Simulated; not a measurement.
# CH2 on Zr(0001), fcc start, 2x2 cell: work function, bands and core levels, part 2 of 5

Wanted: core-level shifts and unfolded surface bands for CH2 on Zr(0001), fcc start, 2x2 cell.

DFT, PBE, plane-wave PAW, default files, scalar-relativistic.

So far: Set-up; The clean face.

**2. The clean face (continued)**

From the Fermi level. The planar mean, electrostatic potential by z:

```
z (Å)  planar mean, electrostatic potential (eV)
  0.0                                       4.17
  0.5                                       4.18
  1.0                                       4.18
  1.5                                       4.18
  2.0                                       4.18
  2.5                                       4.18
  3.0                                       4.18
  3.5                                       4.17
  4.0                                       4.15
  4.5                                       4.09
  5.0                                       3.91
  5.5                                       3.39
  6.0                                       1.97
  6.5                                      -1.82
  7.0                                      -11.4
  7.5                                      -18.0
  8.0                                      -11.0
  8.5                                      -1.52
  9.0                                     -0.799
  9.5                                      -8.88
 10.0                                      -17.6
 10.5                                      -12.9
 11.0                                      -2.53
 11.5                                      0.136
 12.0                                      -5.10
 12.5                                      -15.8
 13.0                                      -15.9
 13.5                                      -5.47
 14.0                                      -1.09
 14.5                                      -6.53
 15.0                                      -16.7
 15.5                                      -15.4
 16.0                                      -4.73
 16.5                                      0.926
 17.0                                       2.98
 17.5                                       3.75
 18.0                                       4.02
 18.5                                       4.11
 19.0                                       4.14
 19.5                                       4.15
 20.0                                       4.16
 20.5                                       4.16
 21.0                                       4.16
 21.5                                       4.16
 22.0                                       4.16
 22.5                                       4.17
```

Recipe: projected DOS times atomic cross section and asymmetry factor (linear light, 54.7° from the polarisation), occupied states only, Fermi edge at 77 K, a Lorentzian width of 0.1 eV growing by 0.08 eV per eV of binding energy, and a resolution of 0.3 eV. Each atom is damped by exp[−depth/(λ cos θ)], θ = 30° from the normal, λ from the universal curve. Curves are cut 10 eV under the photon energy, above any shell that the free atom's threshold puts out of reach, or at the lower edge of the window: 11.2 eV at 21.2 eV, 29.1 eV at 150 eV, 29.1 eV at 1486.7 eV and 29.1 eV at 5414.7 eV. Matrix elements of the solid and inelastic losses aren't modelled, nor non-dipole terms, which matter above 3 keV.

Share of each shell in the spectrum's area (%), by photon energy:

```
shell  21.2 eV  150 eV  1486.7 eV  5414.7 eV
Zr 5s      0.2     1.8        1.3        2.6
Zr 4p      0.0    65.5       86.5       93.7
Zr 4d     99.8    32.6       12.1        3.6
```

Cross sections used, in Mb an electron:

```
shell  21.2 eV  150 eV  1486.7 eV  5414.7 eV
Zr 5s    0.033  0.0092     2.2e-4     1.8e-5
Zr 4p        -   0.056     0.0024     1.1e-4
Zr 4d      5.5   0.047     5.6e-4     6.9e-6
```

At the Fermi level the DOS is 7.38 states/eV a cell, and on the broadened curves Zr 4d holds 86 % of the total there.

**3. Relaxing the atoms**

System of this step: Zr16H2C. The cell holds 19 atoms: 2 H, 1 C and 16 Zr. Cell: a = 6.460 Å, b = 6.460 Å, c = 24.525 Å, α = 90.0°, β = 90.0°, γ = 60.0°. It derives from Zr. How the cell was made: adsorbate; added: CH2; site: fcc; coverage 0.25 monolayer; cell: 2x2; on one face. Regions: ad, 3 atoms (2 H and 1 C); L1, 4 atoms (4 Zr); L2, 4 atoms (4 Zr); L3, 4 atoms (4 Zr); rest, 4 atoms (4 Zr). Vacuum lies along c.

The cut or typed positions aren't at rest, and spectra shift with geometry, so the relaxation comes first. 8 atoms are held to stand for the bulk. A dipole correction cancels the field between unlike faces.

input.yaml reads:

```yaml
crystal:
  lattice:
    - [6.46, 0.0, 0.0]
    - [3.23, 5.5945241084, 0.0]
    - [0.0, 0.0, 24.525]
  atoms:
    - { symbol: H, position: [0.307555425, 0.166666667, 0.694189602] }
    - { symbol: H, position: [0.028968447, 0.166666667, 0.694189602] }
    - { symbol: C, position: [0.168361116, 0.166666667, 0.668909276] }
    - { symbol: Zr, position: [0.0, 0.0, 0.622018349] }
    - { symbol: Zr, position: [0.5, 0.0, 0.622018349] }
    - { symbol: Zr, position: [0.0, 0.5, 0.622018349] }
    - { symbol: Zr, position: [0.5, 0.5, 0.622018349] }
    - { symbol: Zr, position: [0.833333333, 0.333333333, 0.516615698] }
    - { symbol: Zr, position: [0.333333333, 0.333333333, 0.516615698] }
    - { symbol: Zr, position: [0.833333333, 0.833333333, 0.516615698] }
    - { symbol: Zr, position: [0.333333333, 0.833333333, 0.516615698] }
    - { symbol: Zr, position: [0.0, 0.0, 0.411213048] }
    - { symbol: Zr, position: [0.5, 0.0, 0.411213048] }
    - { symbol: Zr, position: [0.0, 0.5, 0.411213048] }
    - { symbol: Zr, position: [0.5, 0.5, 0.411213048] }
    - { symbol: Zr, position: [0.833333333, 0.333333333, 0.305810398] }
    - { symbol: Zr, position: [0.333333333, 0.333333333, 0.305810398] }
    - { symbol: Zr, position: [0.833333333, 0.833333333, 0.305810398] }
    - { symbol: Zr, position: [0.333333333, 0.833333333, 0.305810398] }
kpoints:
  mp_grid: { grid: [6, 6, 1] }
scf:
  occupations: { method: fermi_dirac, width: 0.05 }
  n_extra_bands: 15
hamiltonian:
  xc: pbe
  pseudopotentials: { kind: paw }
output:
  forces: true
  write_potential: true
  volumetric_format: []
efield:
  axis: 3
  dipole_correction: true
relax:
  f_tol: 0.03
  max_steps: 45
  constraints: [{ sites: [11, 12, 13, 14, 15, 16, 17, 18] }]
```

The run is started by

```
$ dft run input.yaml --threads 8 --pin off --max-ram 20480MiB --backend cpu --events-out ev --progress --plain --runs-dir out
```

Numbers of over 12 decimals in the logs are rounded to 6 here.

What it wrote:

```text
[...]
Crystal: 19 atoms, lattice volume = 886.349 Å³
Basis set: ecut = 420 eV, 17373 PW (Γ), exchange–correlation on 90×90×360 points (8 copies of the dense FFT grid, shifted against one another)
Bands: 114, of which v1, the nominal top of the filled ones, is band 99 counted from 1 (98 counted from 0)
Symmetry: 1 space group operations
[...]
k-points: 20 of 36 (time reversal used)
[...]
SCF iter   1: F=—  HF=-67217.435095 eV  |F-HF|=—  |Δ(HF+E_count)|=         —  Δρ=5.51e-3  dr2=2.52e0  ethr=1.77e-3  p=0.124 e·Å  D=2.52e-2 V/Å  ΔV_dip=-0.62 eV  dr2_dipole=5.24e-3  V_vac-E_F(+/−)=3.53/4.15 eV  ⟨swp⟩=8.4  Hψ=10736  notcnv=0
[...]
SCF iter   6: F=-67217.372768 eV  HF=-67217.372779 eV  |F-HF|=1.14e-5  |Δ(HF+E_count)|=   1.19e-5  Δρ=2.77e-5  dr2=2.12e-5  ethr=1.14e-8  p=0.097 e·Å  D=1.97e-2 V/Å  ΔV_dip=-0.48 eV  dr2_dipole=8.59e-9  V_vac-E_F(+/−)=3.72/4.20 eV  ⟨swp⟩=14.1  Hψ=24972  notcnv=0
[...]
SCF 1 converged in 6 iterations: F = -67217.372768 eV  dr2 = 2.12e-5
[...]
relax step   1: F+E_penalty+E_count = -67217.37276785 eV  Δ(F+E_penalty+E_count) = +0.000e0 eV  max|allowed force component| = 1.262e0 eV/Å  Δτ_max = 0.0000 Å  (6 SCF iters, dr2 threshold 2.25e-5 eV, accepted)
[...]
SCF iter   6: F=-67217.712304 eV  HF=-67217.712304 eV  |F-HF|=4.47e-7  |Δ(HF+E_count)|=   4.43e-5  Δρ=2.75e-5  dr2=1.56e-5  ethr=5.03e-8  p=0.092 e·Å  D=1.87e-2 V/Å  ΔV_dip=-0.46 eV  dr2_dipole=4.54e-7  V_vac-E_F(+/−)=3.72/4.18 eV  ⟨swp⟩=12.0  Hψ=23143  notcnv=0
[...]
SCF 2 converged in 6 iterations: F = -67217.712304 eV  dr2 = 1.56e-5
relax step   2: F+E_penalty+E_count = -67217.71230402 eV  Δ(F+E_penalty+E_count) = -3.395e-1 eV  max|allowed force component| = 4.290e-1 eV/Å  Δτ_max = 0.1950 Å  (6 SCF iters, dr2 threshold 9.96e-5 eV, accepted)
[...]
SCF iter   7: F=-67217.748811 eV  HF=-67217.748812 eV  |F-HF|=1.17e-6  |Δ(HF+E_count)|=   2.19e-6  Δρ=8.51e-6  dr2=2.24e-6  ethr=5.81e-9  p=0.101 e·Å  D=2.07e-2 V/Å  ΔV_dip=-0.51 eV  dr2_dipole=6.77e-8  V_vac-E_F(+/−)=3.67/4.17 eV  ⟨swp⟩=13.3  Hψ=22750  notcnv=0
[...]
SCF 3 converged in 7 iterations: F = -67217.748811 eV  dr2 = 2.24e-6
  Residual-converged pass: ⟨swp⟩=1.0  Hψ=2360  notcnv=0  max |occ|·‖R‖ = 7.0e-9 eV (tolerance 1.0e-8 eV)  dr2=2.24e-6  dr2_onsite=9.74e-9  max |Δocc| = 8.8e-11
relax step   3: F+E_penalty+E_count = -67217.74881065 eV  Δ(F+E_penalty+E_count) = -3.651e-2 eV  max|allowed force component| = 9.149e-1 eV/Å  Δτ_max = 0.1942 Å  (7 SCF iters, dr2 threshold 1.15e-5 eV, accepted)
[...]
relax step   4: F+E_penalty+E_count = -67217.81822455 eV  Δ(F+E_penalty+E_count) = -6.941e-2 eV  max|allowed force component| = 2.529e-1 eV/Å  Δτ_max = 0.0689 Å  (5 SCF iters, dr2 threshold 9.67e-5 eV, accepted)
[...]
relax step   5: F+E_penalty+E_count = -67217.82214793 eV  Δ(F+E_penalty+E_count) = -3.923e-3 eV  max|allowed force component| = 2.563e-1 eV/Å  Δτ_max = 0.1157 Å  (6 SCF iters, dr2 threshold 4.89e-6 eV, accepted)
[...]
relax step   6: F+E_penalty+E_count = -67217.83460053 eV  Δ(F+E_penalty+E_count) = -1.245e-2 eV  max|allowed force component| = 8.984e-2 eV/Å  Δτ_max = 0.0386 Å  (6 SCF iters, dr2 threshold 5.02e-6 eV, accepted)
[...]
relax step   7: F+E_penalty+E_count = -67217.83528577 eV  Δ(F+E_penalty+E_count) = -6.852e-4 eV  max|allowed force component| = 2.501e-2 eV/Å  Δτ_max = 0.0224 Å  (5 SCF iters, dr2 threshold 9.92e-7 eV, accepted)
[...]
SCF iter   2: F=-67217.835286 eV  HF=-67217.835286 eV  |F-HF|=3.65e-8  |Δ(HF+E_count)|=   5.08e-6  Δρ=1.87e-6  dr2=6.58e-8  ethr=5.05e-11  p=0.095 e·Å  D=1.94e-2 V/Å  ΔV_dip=-0.48 eV  dr2_dipole=4.56e-9  V_vac-E_F(+/−)=3.70/4.17 eV  ⟨swp⟩=8.4  Hψ=17781  notcnv=0
[...]
SCF 8 converged in 2 iterations: F = -67217.835286 eV  dr2 = 6.58e-8
relax step   8: F+E_penalty+E_count = -67217.83528593 eV  Δ(F+E_penalty+E_count) = -1.594e-7 eV  max|allowed force component| = 2.481e-2 eV/Å  Δτ_max = 0.0000 Å  (2 SCF iters, accepted)
NSCF: frozen V_eff on 20 k-points
[...]
SCF converged after 2 iterations
Free energy (F): -67217.835286 eV
[...]
Internal energy: -67217.618748 eV  (E = F + TS)
E sigma→0 (E₀):  -67217.727017 eV
Entropy (-TS):   -0.216538 eV (-11.397 meV/atom)
Fermi energy:    3.852630 eV
Dipole field:    D = 0.019328 V/Å  (p = 0.094676 e·Å, saw-weighted, corrected)
Work function:   Φ+ = 3.6974 eV   Φ− = 4.1712 eV
[...]
--- Forces (eV/Å), atoms counted from 1 ---
  atom   1  H     -0.00566445     0.00020936    -0.00858076
  atom   2  H      0.00584770    -0.00073948    -0.00871035
  atom   3  C     -0.00136477    -0.00879183     0.02480519
  atom   4  Zr    -0.00531214    -0.00417195    -0.01067281
  atom   5  Zr     0.00627908    -0.00486742    -0.01130716
  atom   6  Zr     0.00016508    -0.00235173     0.00896046
  atom   7  Zr    -0.00035536     0.01669406     0.00825087
  atom   8  Zr     0.00094297    -0.00080793     0.00332718
  atom   9  Zr    -0.00116419    -0.00075996     0.00386986
  atom  10  Zr    -0.00010199     0.00380482    -0.00616605
  atom  11  Zr     0.00053741    -0.00270717    -0.00492997
  atom  12  Zr     0.01277568     0.00566043    -0.50761052
  atom  13  Zr    -0.01326200     0.00481298    -0.50951002
  atom  14  Zr    -0.00002306    -0.02846574    -0.54819812
  atom  15  Zr     0.00077994    -0.03094733    -0.53820672
  atom  16  Zr     0.00550616     0.03274708     0.53998286
  atom  17  Zr    -0.00561020     0.03273967     0.53933550
  atom  18  Zr     0.00001036    -0.00687243     0.50979323
  atom  19  Zr    -0.00000274    -0.00528186     0.51561440
  max |Σ_I F_I| component: 9.64e-5 eV/Å
--- Band table (eV; the first three rows and the last of 20) ---
  k-point 0: bands = [... 95 lower, 4.0766, 4.1228, 4.1747, 4.3729, 4.5247, 4.5686, 4.6250, 4.6755, ... 11 higher]
  k-point 1: bands = [... 95 lower, 3.9747, 4.0517, 4.1111, 4.2104, 4.3108, 4.3571, 4.3899, 4.4887, ... 11 higher]
  k-point 2: bands = [... 95 lower, 3.7608, 3.7788, 3.8313, 3.8776, 3.9412, 3.9908, 4.0828, 4.1319, ... 11 higher]
  k-point 19: bands = [... 95 lower, 3.3914, 3.5267, 3.5520, 3.6673, 3.6904, 3.7677, 3.8411, 3.8631, ... 11 higher]
--- Relaxed structure (8 steps of the walk, 8 accepted, 0 SCFs on fresh bases) ---
  F+E_penalty+E_count = -67217.83528593 eV   max|allowed force component| = 2.481e-2 eV/Å
  atoms:
    - { symbol: H, position: [0.314494, 0.143142, 0.707042] }
    - { symbol: H, position: [0.041267, 0.145801, 0.706950] }
    - { symbol: C, position: [0.182356, 0.135657, 0.678739] }
    - { symbol: Zr, position: [0.000336944, 0.00191948, 0.622979] }
    - { symbol: Zr, position: [0.497476, 0.00206827, 0.622958] }
    - { symbol: Zr, position: [-0.00372595, 0.507667, 0.620394] }
    - { symbol: Zr, position: [0.498610, 0.502739, 0.617482] }
    - { symbol: Zr, position: [0.831709, 0.341107, 0.519919] }
    - { symbol: Zr, position: [0.327209, 0.341115, 0.519874] }
    - { symbol: Zr, position: [0.826051, 0.847778, 0.519340] }
    - { symbol: Zr, position: [0.327215, 0.845438, 0.519724] }
    - { symbol: Zr, position: [0.0, 0.0, 0.411213] }
    - { symbol: Zr, position: [0.500000, 0.0, 0.411213] }
    - { symbol: Zr, position: [-2.7755575615628914e-17, 0.5, 0.411213] }
    - { symbol: Zr, position: [0.500000, 0.5, 0.411213] }
    - { symbol: Zr, position: [0.833333, 0.333333333, 0.305810398] }
    - { symbol: Zr, position: [0.333333, 0.333333333, 0.305810398] }
    - { symbol: Zr, position: [0.833333, 0.833333333, 0.305810398] }
    - { symbol: Zr, position: [0.333333, 0.833333333, 0.305810398] }
```

Run time: 57 s. Hardware: 8 threads of AMD EPYC 9R45, shared host; peak memory 4.3 GiB; 7.5 min of CPU time.

Relaxation path:

```
step  energy less that of the first step (eV)  largest force component (eV/Å)
   1                                   0.0000                          1.2623
   2                                  -0.3395                          0.4290
   3                                  -0.3760                          0.9149
   4                                  -0.4455                          0.2529
   5                                  -0.4494                          0.2563
   6                                  -0.4618                          0.0898
   7                                  -0.4625                          0.0250
   8                                  -0.4625                          0.0248
```

The atoms that moved most (Å):

```
atom      dx      dy      dz  length
  H1  -0.031  -0.132   0.315   0.343
  H2   0.012  -0.117   0.313   0.334
  C3  -0.010  -0.173   0.241   0.297
 Zr7   0.000   0.015  -0.111   0.112
Zr10   0.000   0.081   0.067   0.105
Zr11   0.000   0.068   0.076   0.102
 Zr8   0.015   0.043   0.081   0.093
 Zr9  -0.014   0.044   0.080   0.092
```

Numbers from this step:

| Quantity | Value |
| --- | --- |
| free energy | -67217.8353 eV |
| energy at zero smearing | -67217.7270 eV |
| smearing term TS | 0.2165 eV |
| Fermi energy | 3.853 eV |
| symmetry operations | 1 |
| work function, upper face | 3.697 eV |
| work function, lower face | 4.171 eV |

The relaxation ends 24 meV an atom lower, with a largest force component of 0.025 eV/Å on the free atoms. For the work function, upper face, step 2 gave 4.16 eV; this run, with 19 atoms, gives 3.70 eV (-11 %).

[end of part 2 of 5]

[Logs are printed without paths, hosts, clocks, repeated set-up lines and the standing remarks that a program may print on its own settings, such as how far it seeks lower states.]

[Hosts, paths, dates, database ids (printed as entryN), source tags and the programs' standing remarks are cut or masked in the printed files.]

[Maps of the electrostatic potential energy from the program leave out the sawtooth potential of an applied field or a dipole correction, so their vacuum need not be flat; work functions include it.]
